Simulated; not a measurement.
# Effective band structure of In7GaP8 (In on 88 % of the Ga sites, one arrangement)

Aim: the bands of In7GaP8 (In on 88 % of the Ga sites, one arrangement) unfolded onto the small cell's zone, to see what the second element does to them. Spin–orbit coupling is left out of the bands unless a step names it.

Main program and level: unnamed code; DFT, LDA, plane-wave PAW, scalar-relativistic; PAW set soft_1.

The structure was built from a prototype and need not be the compound's stable phase.

**1. Set-up**

The structure is cubic, space group F-43m (No. 216). Conventional cell: a = 11.633 Å, b = 11.633 Å, c = 11.633 Å, α = 90.00°, β = 90.00°, γ = 90.00°. Nearest to In lie 4 P at 2.52 Å. Ga has 4 P at 2.52 Å nearest. Nearest to P lie 3 In at 2.52 Å and 1 Ga at 2.52 Å. Nearest to P lie 4 In at 2.52 Å. It derives from GaP. How the cell was made: substitutional alloy; site: Ga; solute: In; fraction 0.875; sites picked by the rule 'random', which a small cell need not show; lattice typed at the start; fraction of InP: 0.875. Farther neighbours are not listed.

**2. Relaxation**

Atoms near a foreign or missing neighbour move off the ideal sites, so they are relaxed first.

File input.yaml:

```yaml
crystal:
  lattice:
    - [0.0, 5.81675, 5.81675]
    - [5.81675, 0.0, 5.81675]
    - [5.81675, 5.81675, 0.0]
  atoms:
    - { symbol: In, position: [0.0, 0.0, 0.0] }
    - { symbol: In, position: [0.0, 0.0, 0.5] }
    - { symbol: Ga, position: [0.0, 0.5, 0.0] }
    - { symbol: In, position: [0.0, 0.5, 0.5] }
    - { symbol: In, position: [0.5, 0.0, 0.0] }
    - { symbol: In, position: [0.5, 0.0, 0.5] }
    - { symbol: In, position: [0.5, 0.5, 0.0] }
    - { symbol: In, position: [0.5, 0.5, 0.5] }
    - { symbol: P, position: [0.125, 0.125, 0.125] }
    - { symbol: P, position: [0.125, 0.125, 0.625] }
    - { symbol: P, position: [0.125, 0.625, 0.125] }
    - { symbol: P, position: [0.125, 0.625, 0.625] }
    - { symbol: P, position: [0.625, 0.125, 0.125] }
    - { symbol: P, position: [0.625, 0.125, 0.625] }
    - { symbol: P, position: [0.625, 0.625, 0.125] }
    - { symbol: P, position: [0.625, 0.625, 0.625] }
kpoints:
  mp_grid: { grid: [4, 4, 4] }
scf:
  occupations: { method: fermi_dirac, width: 0.02 }
  n_extra_bands: 18
hamiltonian:
  xc: lda
  pseudopotentials: { kind: paw, paw: { folder: soft_1 }, xc_functional: pbe }
output:
  forces: true
relax:
  f_tol: 0.03
  max_steps: 40
```

The run is started by

```
dft run input.yaml --threads 4 --pin off --max-ram 11264MiB --backend cpu --events-out ev --progress --plain --runs-dir out
```

Numbers of over 12 decimals in the logs are rounded to 6 here.

Log:

```text
scf.n_extra_bands = 18 over 72 filled bands (N_el = 144.0): the run solves 90 bands
Engine: dft, x86_64-unknown-linux-gnu
Pseudopotentials: kind: paw
Pseudopotential: In, paw, valence charge 13, recommended cutoff 420 eV (normal), soft_1/In.paw
Pseudopotential: Ga, paw, valence charge 13, recommended cutoff 420 eV (normal), soft_1/Ga.paw
Pseudopotential: P, paw, valence charge 5, recommended cutoff 420 eV (normal), soft_1/P.paw
Functional definition: SPW92
  exchange = slater_x
  correlation = pw_c
Crystal: 16 atoms, lattice volume = 393.615 Å³
Basis set: ecut = 420 eV, 7727 PW (Γ)
Bands: 90, of which v1, the nominal top of the filled ones, is band 72 counted from 1 (71 counted from 0)
Symmetry: 24 space group operations
Space group: F-43m (ITA 216), of the structure as read, at distance tolerance 7.3e-5 Å
k-points: 8 of 64 (time reversal used)
Non-local potential: In, projectors of the file, l = 0: 2, l = 1: 2, l = 2: 2, l = 3: 1
Non-local potential: Ga, projectors of the file, l = 0: 2, l = 1: 2, l = 2: 3, l = 3: 1
Non-local potential: P, projectors of the file, l = 0: 2, l = 1: 2, l = 2: 1
PAW form: soft (Blöchl's): semilocal exchange-correlation on the pseudo side does not see the compensation charge
PAW frozen core: In, regenerated for the run's functional, and the local potential with it (the file was generated under x = pbe(κ = 0.804, μ = 0.219515), c = pbe(β = 0.066725))
PAW frozen core: Ga, regenerated for the run's functional, and the local potential with it (the file was generated under x = pbe(κ = 0.804, μ = 0.219515), c = pbe(β = 0.066725))
PAW frozen core: P, regenerated for the run's functional, and the local potential with it (the file was generated under x = pbe(κ = 0.804, μ = 0.219515), c = pbe(β = 0.066725))
PAW one-centre angular grid: In, 590 points (default); XC on 64 Gauss nodes
PAW one-centre angular grid: Ga, 590 points (default); XC on 64 Gauss nodes
PAW one-centre angular grid: P, 110 points (default); XC on 64 Gauss nodes
Initial density: superposition of atomic densities (chi_scale 0.1, normalization cell, long waves kept (reshape's long-wave potential 0.01 eV rms))
Initial wavefunctions: pseudopotential atomic-orbital guess
Functional: x = slater, c = lda
SCF iter   1: F=—  HF=-47720.468293 eV  |F-HF|=—  |Δ(HF+E_count)|=         —  Δρ=3.38e-2  dr2=6.17e0  ethr=3.10e-3  ⟨swp⟩=8.0  Hψ=3347  notcnv=0  defer=10
preconditioner: auto → Resta (q_TF=auto, 2.307 Å⁻¹)  ε∞=3.9  [insulator: Δε(μ)=0.798 eV  Ē_g=13.210 eV  σ=0.020 eV  W_gap=1.00  n_scr=64 (ndim 8)  ℏωp=22.5 eV  f_vac=0.000  D(μ)=0.00/eV (n_scr^D=0)  ε∞_Penn≈3.9]
SCF iter   2: F=—  HF=-47718.812838 eV  |F-HF|=—  |Δ(HF+E_count)|=    1.66e0  Δρ=1.78e-2  dr2=1.20e0  ethr=3.10e-3  ⟨swp⟩=2.8  Hψ=1109  notcnv=0  defer=91
SCF iter   3: F=—  HF=-47718.542999 eV  |F-HF|=—  |Δ(HF+E_count)|=   2.70e-1  Δρ=4.45e-3  dr2=9.24e-2  ethr=8.36e-4  ⟨swp⟩=2.9  Hψ=1286  notcnv=0  defer=91
SCF iter   4: F=—  HF=-47718.522458 eV  |F-HF|=—  |Δ(HF+E_count)|=   2.05e-2  Δρ=1.88e-3  dr2=1.44e-2  ethr=6.42e-5  ⟨swp⟩=3.0  Hψ=1285  notcnv=0  defer=91
SCF iter   5: F=—  HF=-47718.514067 eV  |F-HF|=—  |Δ(HF+E_count)|=   8.39e-3  Δρ=6.65e-4  dr2=2.16e-3  ethr=9.99e-6  ⟨swp⟩=2.0  Hψ=1347  notcnv=0  defer=91
SCF iter   6: F=—  HF=-47718.514608 eV  |F-HF|=—  |Δ(HF+E_count)|=   5.41e-4  Δρ=2.55e-4  dr2=2.25e-4  ethr=1.50e-6  ⟨swp⟩=2.2  Hψ=1201  notcnv=0  defer=91
SCF iter   7: F=-47718.514682 eV  HF=-47718.514683 eV  |F-HF|=8.25e-7  |Δ(HF+E_count)|=   7.54e-5  Δρ=3.18e-5  dr2=5.22e-6  ethr=1.56e-8  ⟨swp⟩=4.0  Hψ=3192  notcnv=0
SCF 1 converged in 7 iterations: F = -47718.514682 eV  dr2 = 5.22e-6
  greatest PAW one-centre occupation: 0.995 electrons in one spin orbital (limit 2), on the Ga atom at site 2 (counted from 0), in its partial waves of l = 2
relax step   1: F+E_penalty+E_count = -47718.51468210 eV  Δ(F+E_penalty+E_count) = +0.000e0 eV  max|allowed force component| = 5.870e-1 eV/Å  Δτ_max = 0.0000 Å  (7 SCF iters, dr2 threshold 2.25e-5 eV, accepted)
Initial density: handed on by an earlier stage of this run
Initial wavefunctions: those handed on with the density
iter 1 solved again at ethr=3.99e-5 eV; its pass at ethr=3.10e-3 eV (dr2=5.74e-2 eV) is discarded
SCF iter   1: F=—  HF=-47718.748542 eV  |F-HF|=—  |Δ(HF+E_count)|=         —  Δρ=3.28e-3  dr2=6.16e-2  ethr=3.99e-5  ⟨swp⟩=2.2  Hψ=2566  notcnv=0  defer=91
preconditioner: auto → Resta (q_TF=auto, 2.307 Å⁻¹)  ε∞=3.8  [insulator: Δε(μ)=0.466 eV  Ē_g=13.415 eV  σ=0.020 eV  W_gap=1.00  n_scr=64 (ndim 8)  ℏωp=22.5 eV  f_vac=0.009  D(μ)=0.00/eV (n_scr^D=0)  ε∞_Penn≈3.8]
SCF iter   2: F=—  HF=-47718.737266 eV  |F-HF|=—  |Δ(HF+E_count)|=   1.13e-2  Δρ=1.72e-3  dr2=1.09e-2  ethr=3.99e-5  ⟨swp⟩=3.0  Hψ=912  notcnv=0  defer=91
SCF iter   3: F=—  HF=-47718.735415 eV  |F-HF|=—  |Δ(HF+E_count)|=   1.85e-3  Δρ=3.97e-4  dr2=5.91e-4  ethr=7.58e-6  ⟨swp⟩=2.0  Hψ=871  notcnv=0  defer=91
SCF iter   4: F=—  HF=-47718.735387 eV  |F-HF|=—  |Δ(HF+E_count)|=   2.82e-5  Δρ=9.79e-5  dr2=4.01e-5  ethr=4.10e-7  ⟨swp⟩=2.0  Hψ=1253  notcnv=0  defer=91
SCF iter   5: F=-47718.735358 eV  HF=-47718.735367 eV  |F-HF|=8.65e-6  |Δ(HF+E_count)|=   1.98e-5  Δρ=4.24e-5  dr2=8.30e-6  ethr=1.50e-8  ⟨swp⟩=5.2  Hψ=2674  notcnv=0
SCF 2 converged in 5 iterations: F = -47718.735358 eV  dr2 = 8.30e-6
relax step   2: F+E_penalty+E_count = -47718.73535842 eV  Δ(F+E_penalty+E_count) = -2.207e-1 eV  max|allowed force component| = 7.773e-2 eV/Å  Δτ_max = 0.1190 Å  (5 SCF iters, dr2 threshold 2.15e-5 eV, accepted)
SCF iter   1: F=—  HF=-47718.739861 eV  |F-HF|=—  |Δ(HF+E_count)|=         —  Δρ=5.40e-4  dr2=1.46e-3  ethr=9.20e-6  ⟨swp⟩=4.1  Hψ=1815  notcnv=0  defer=91
preconditioner: auto → Resta (q_TF=auto, 2.307 Å⁻¹)  ε∞=3.8  [insulator: Δε(μ)=0.458 eV  Ē_g=13.417 eV  σ=0.020 eV  W_gap=1.00  n_scr=64 (ndim 8)  ℏωp=22.5 eV  f_vac=0.010  D(μ)=0.00/eV (n_scr^D=0)  ε∞_Penn≈3.8]
SCF iter   2: F=—  HF=-47718.739515 eV  |F-HF|=—  |Δ(HF+E_count)|=   3.45e-4  Δρ=3.01e-4  dr2=4.56e-4  ethr=1.01e-6  ⟨swp⟩=1.4  Hψ=846  notcnv=0  defer=91
SCF iter   3: F=—  HF=-47718.739367 eV  |F-HF|=—  |Δ(HF+E_count)|=   1.48e-4  Δρ=8.60e-5  dr2=2.79e-5  ethr=3.16e-7  ⟨swp⟩=2.0  Hψ=1205  notcnv=0  defer=91
SCF iter   4: F=—  HF=-47718.739301 eV  |F-HF|=—  |Δ(HF+E_count)|=   6.59e-5  Δρ=2.61e-5  dr2=4.55e-6  ethr=1.94e-8  ⟨swp⟩=2.0  Hψ=1204  notcnv=0  defer=91
SCF iter   5: F=—  HF=-47718.739300 eV  |F-HF|=—  |Δ(HF+E_count)|=   1.29e-6  Δρ=1.06e-5  dr2=6.37e-7  ethr=3.16e-9  ⟨swp⟩=2.0  Hψ=1203  notcnv=0  defer=91
SCF iter   6: F=-47718.739300 eV  HF=-47718.739300 eV  |F-HF|=6.22e-9  |Δ(HF+E_count)|=   2.00e-8  Δρ=2.18e-6  dr2=2.77e-8  ethr=6.94e-11  ⟨swp⟩=5.0  Hψ=2352  notcnv=0
SCF 3 converged in 6 iterations: F = -47718.739300 eV  dr2 = 2.77e-8
relax step   3: F+E_penalty+E_count = -47718.73930001 eV  Δ(F+E_penalty+E_count) = -3.942e-3 eV  max|allowed force component| = 3.881e-2 eV/Å  Δτ_max = 0.0126 Å  (6 SCF iters, accepted)
SCF iter   1: F=—  HF=-47718.739884 eV  |F-HF|=—  |Δ(HF+E_count)|=         —  Δρ=1.76e-4  dr2=1.98e-4  ethr=7.52e-7  ⟨swp⟩=3.1  Hψ=1757  notcnv=0  defer=91
preconditioner: auto → Resta (q_TF=auto, 2.307 Å⁻¹)  ε∞=3.8  [insulator: Δε(μ)=0.459 eV  Ē_g=13.416 eV  σ=0.020 eV  W_gap=1.00  n_scr=64 (ndim 8)  ℏωp=22.5 eV  f_vac=0.009  D(μ)=0.00/eV (n_scr^D=0)  ε∞_Penn≈3.8]
SCF iter   2: F=—  HF=-47718.739830 eV  |F-HF|=—  |Δ(HF+E_count)|=   5.43e-5  Δρ=8.65e-5  dr2=4.83e-5  ethr=1.37e-7  ⟨swp⟩=1.1  Hψ=833  notcnv=0  defer=91
SCF iter   3: F=—  HF=-47718.739770 eV  |F-HF|=—  |Δ(HF+E_count)|=   5.99e-5  Δρ=2.50e-5  dr2=3.82e-6  ethr=3.36e-8  ⟨swp⟩=2.0  Hψ=1205  notcnv=0  defer=91
SCF iter   4: F=—  HF=-47718.739769 eV  |F-HF|=—  |Δ(HF+E_count)|=   1.20e-6  Δρ=1.41e-5  dr2=8.35e-7  ethr=2.65e-9  ⟨swp⟩=2.0  Hψ=1205  notcnv=0  defer=91
SCF iter   5: F=-47718.739768 eV  HF=-47718.739768 eV  |F-HF|=1.65e-8  |Δ(HF+E_count)|=   6.15e-7  Δρ=3.97e-6  dr2=8.95e-8  ethr=6.94e-11  ⟨swp⟩=4.0  Hψ=3212  notcnv=0
SCF 4 converged in 5 iterations: F = -47718.739768 eV  dr2 = 8.95e-8
relax step   4: F+E_penalty+E_count = -47718.73976803 eV  Δ(F+E_penalty+E_count) = -4.680e-4 eV  max|allowed force component| = 7.262e-4 eV/Å  Δτ_max = 0.0036 Å  (5 SCF iters, accepted)
SCF converged after 5 iterations
Free energy (F): -47718.739768 eV
Harris-Foulkes:  -47718.739768 eV  (|F-HF|=1.65e-8)
Internal energy: -47718.739768 eV  (E = F + TS)
E sigma→0 (E₀):  -47718.739768 eV
Entropy (-TS):   -0.000000 eV (-0.000 meV/atom)
Fermi energy:    6.998242 eV
--- Per-component energies (eV) ---
  E_band       = -462.444381
  E_kinetic    = 2199.891277
  E_local      = -11068.626464  (includes V_loc(G=0)·N_el)
  E_nonlocal   = 2489.453947
  E_hartree    = 4763.579338
  E_xc         = -1631.834449
  E_vxc        = -1177.092369  (∫ρ·V_xc dr)
  E_paw        = -34639.207910  (= ΣΔE_a)
  E_vpaw       = -2433.231129  (= ΣTr[D̂ρ^β])
  E_aug_tail   = 0.000374  (compensation charges beyond the density's cutoff)
  E_ewald      = -9836.654917
  E_core_change = 4.659036  (= ΣΔE_core)
  E_smearing   = -0.000000  (= −TS)
  E_closure    = -0.000000  (closes the sum)
  Σ components = -47718.739768   (vs F -47718.739768, Δ=0.00e0)
--- Forces (eV/Å), atoms counted from 1 ---
  atom   1  In     0.00000000    -0.00072619     0.00000000
  atom   2  In     0.00072619    -0.00000000     0.00000000
  atom   3  Ga     0.00000000    -0.00000000     0.00000000
  atom   4  In     0.00000000    -0.00000000    -0.00072619
  atom   5  In     0.00000000    -0.00000000     0.00072619
  atom   6  In     0.00000000    -0.00000000    -0.00000000
  atom   7  In    -0.00072619    -0.00000000    -0.00000000
  atom   8  In     0.00000000     0.00072619     0.00000000
  atom   9  P      0.00050337    -0.00050337     0.00050337
  atom  10  P      0.00027832    -0.00027832    -0.00027832
  atom  11  P     -0.00050337    -0.00050337    -0.00050337
  atom  12  P      0.00050337     0.00050337    -0.00050337
  atom  13  P     -0.00027832    -0.00027832     0.00027832
  atom  14  P      0.00027832     0.00027832     0.00027832
  atom  15  P     -0.00050337     0.00050337     0.00050337
  atom  16  P     -0.00027832     0.00027832    -0.00027832
  max |Σ_I F_I| component: 3.04e-16 eV/Å
--- Relaxed structure (4 steps of the walk, 4 accepted, 0 SCFs on fresh bases) ---
  F+E_penalty+E_count = -47718.73976803 eV   max|allowed force component| = 7.262e-4 eV/Å
  atoms:
    - { symbol: In, position: [0.000372088, -0.000372088, 0.000372088] }
    - { symbol: In, position: [0.000372088, -0.000372088, 0.499628] }
    - { symbol: Ga, position: [0.0, 0.5, 0.0] }
    - { symbol: In, position: [0.000372088, 0.500372, 0.499628] }
    - { symbol: In, position: [0.499628, -0.000372088, 0.000372088] }
    - { symbol: In, position: [0.5, 0.0, 0.5] }
    - { symbol: In, position: [0.499628, 0.500372, 0.000372088] }
    - { symbol: In, position: [0.499628, 0.500372, 0.499628] }
    - { symbol: P, position: [0.119729, 0.140812, 0.119729] }
    - { symbol: P, position: [0.125109, 0.124964, 0.624964] }
    - { symbol: P, position: [0.119729, 0.619729, 0.119729] }
    - { symbol: P, position: [0.119729, 0.619729, 0.640812] }
    - { symbol: P, position: [0.624964, 0.124964, 0.125109] }
    - { symbol: P, position: [0.624964, 0.124964, 0.624964] }
    - { symbol: P, position: [0.640812, 0.619729, 0.119729] }
    - { symbol: P, position: [0.624964, 0.625109, 0.624964] }
```

Run time: 20 s. Hardware: 4 threads of Intel Xeon Platinum 8259CL at 2.50GHz (Skylake/Cascade Lake), shared host; peak memory 1.1 GiB.

The steps of the relaxation:

```tsv
step	energy less that of the first step (eV)	largest force component (eV/Å)
1	0.0000	0.5870
2	-0.2207	0.0777
3	-0.2246	0.0388
4	-0.2251	0.0007
```

The run keeps the 24 symmetry operations that it works with, so distortions that break them were not tested.

The atoms that moved most (Å):

```tsv
atom	dx	dy	dz	length
P12	0.061	0.061	-0.061	0.106
P15	-0.061	0.061	0.061	0.106
P9	0.061	-0.061	0.061	0.106
P11	-0.061	-0.061	-0.061	0.106
```

This step gave:

| Quantity | Value |
| --- | --- |
| free energy | -47718.7398 eV |
| Fermi energy | 6.998 eV |
| gap by band count | 0.4566 eV |
| symmetry operations | 24 |

The relaxation ends 14 meV an atom lower, with a largest force component of 7.3e-4 eV/Å.

(Part 1 of 2 ends here.)

[Logs are printed without paths, hosts, clocks, repeated set-up lines and the standing remarks that a program may print on its own settings, such as how far it seeks lower states.]

[Hosts, paths, dates, database ids (printed as entryN), source tags and the programs' standing remarks are cut or masked in the printed files.]

[Maps of the electrostatic potential energy from the program leave out the sawtooth potential of an applied field or a dipole correction, so their vacuum need not be flat; work functions include it.]
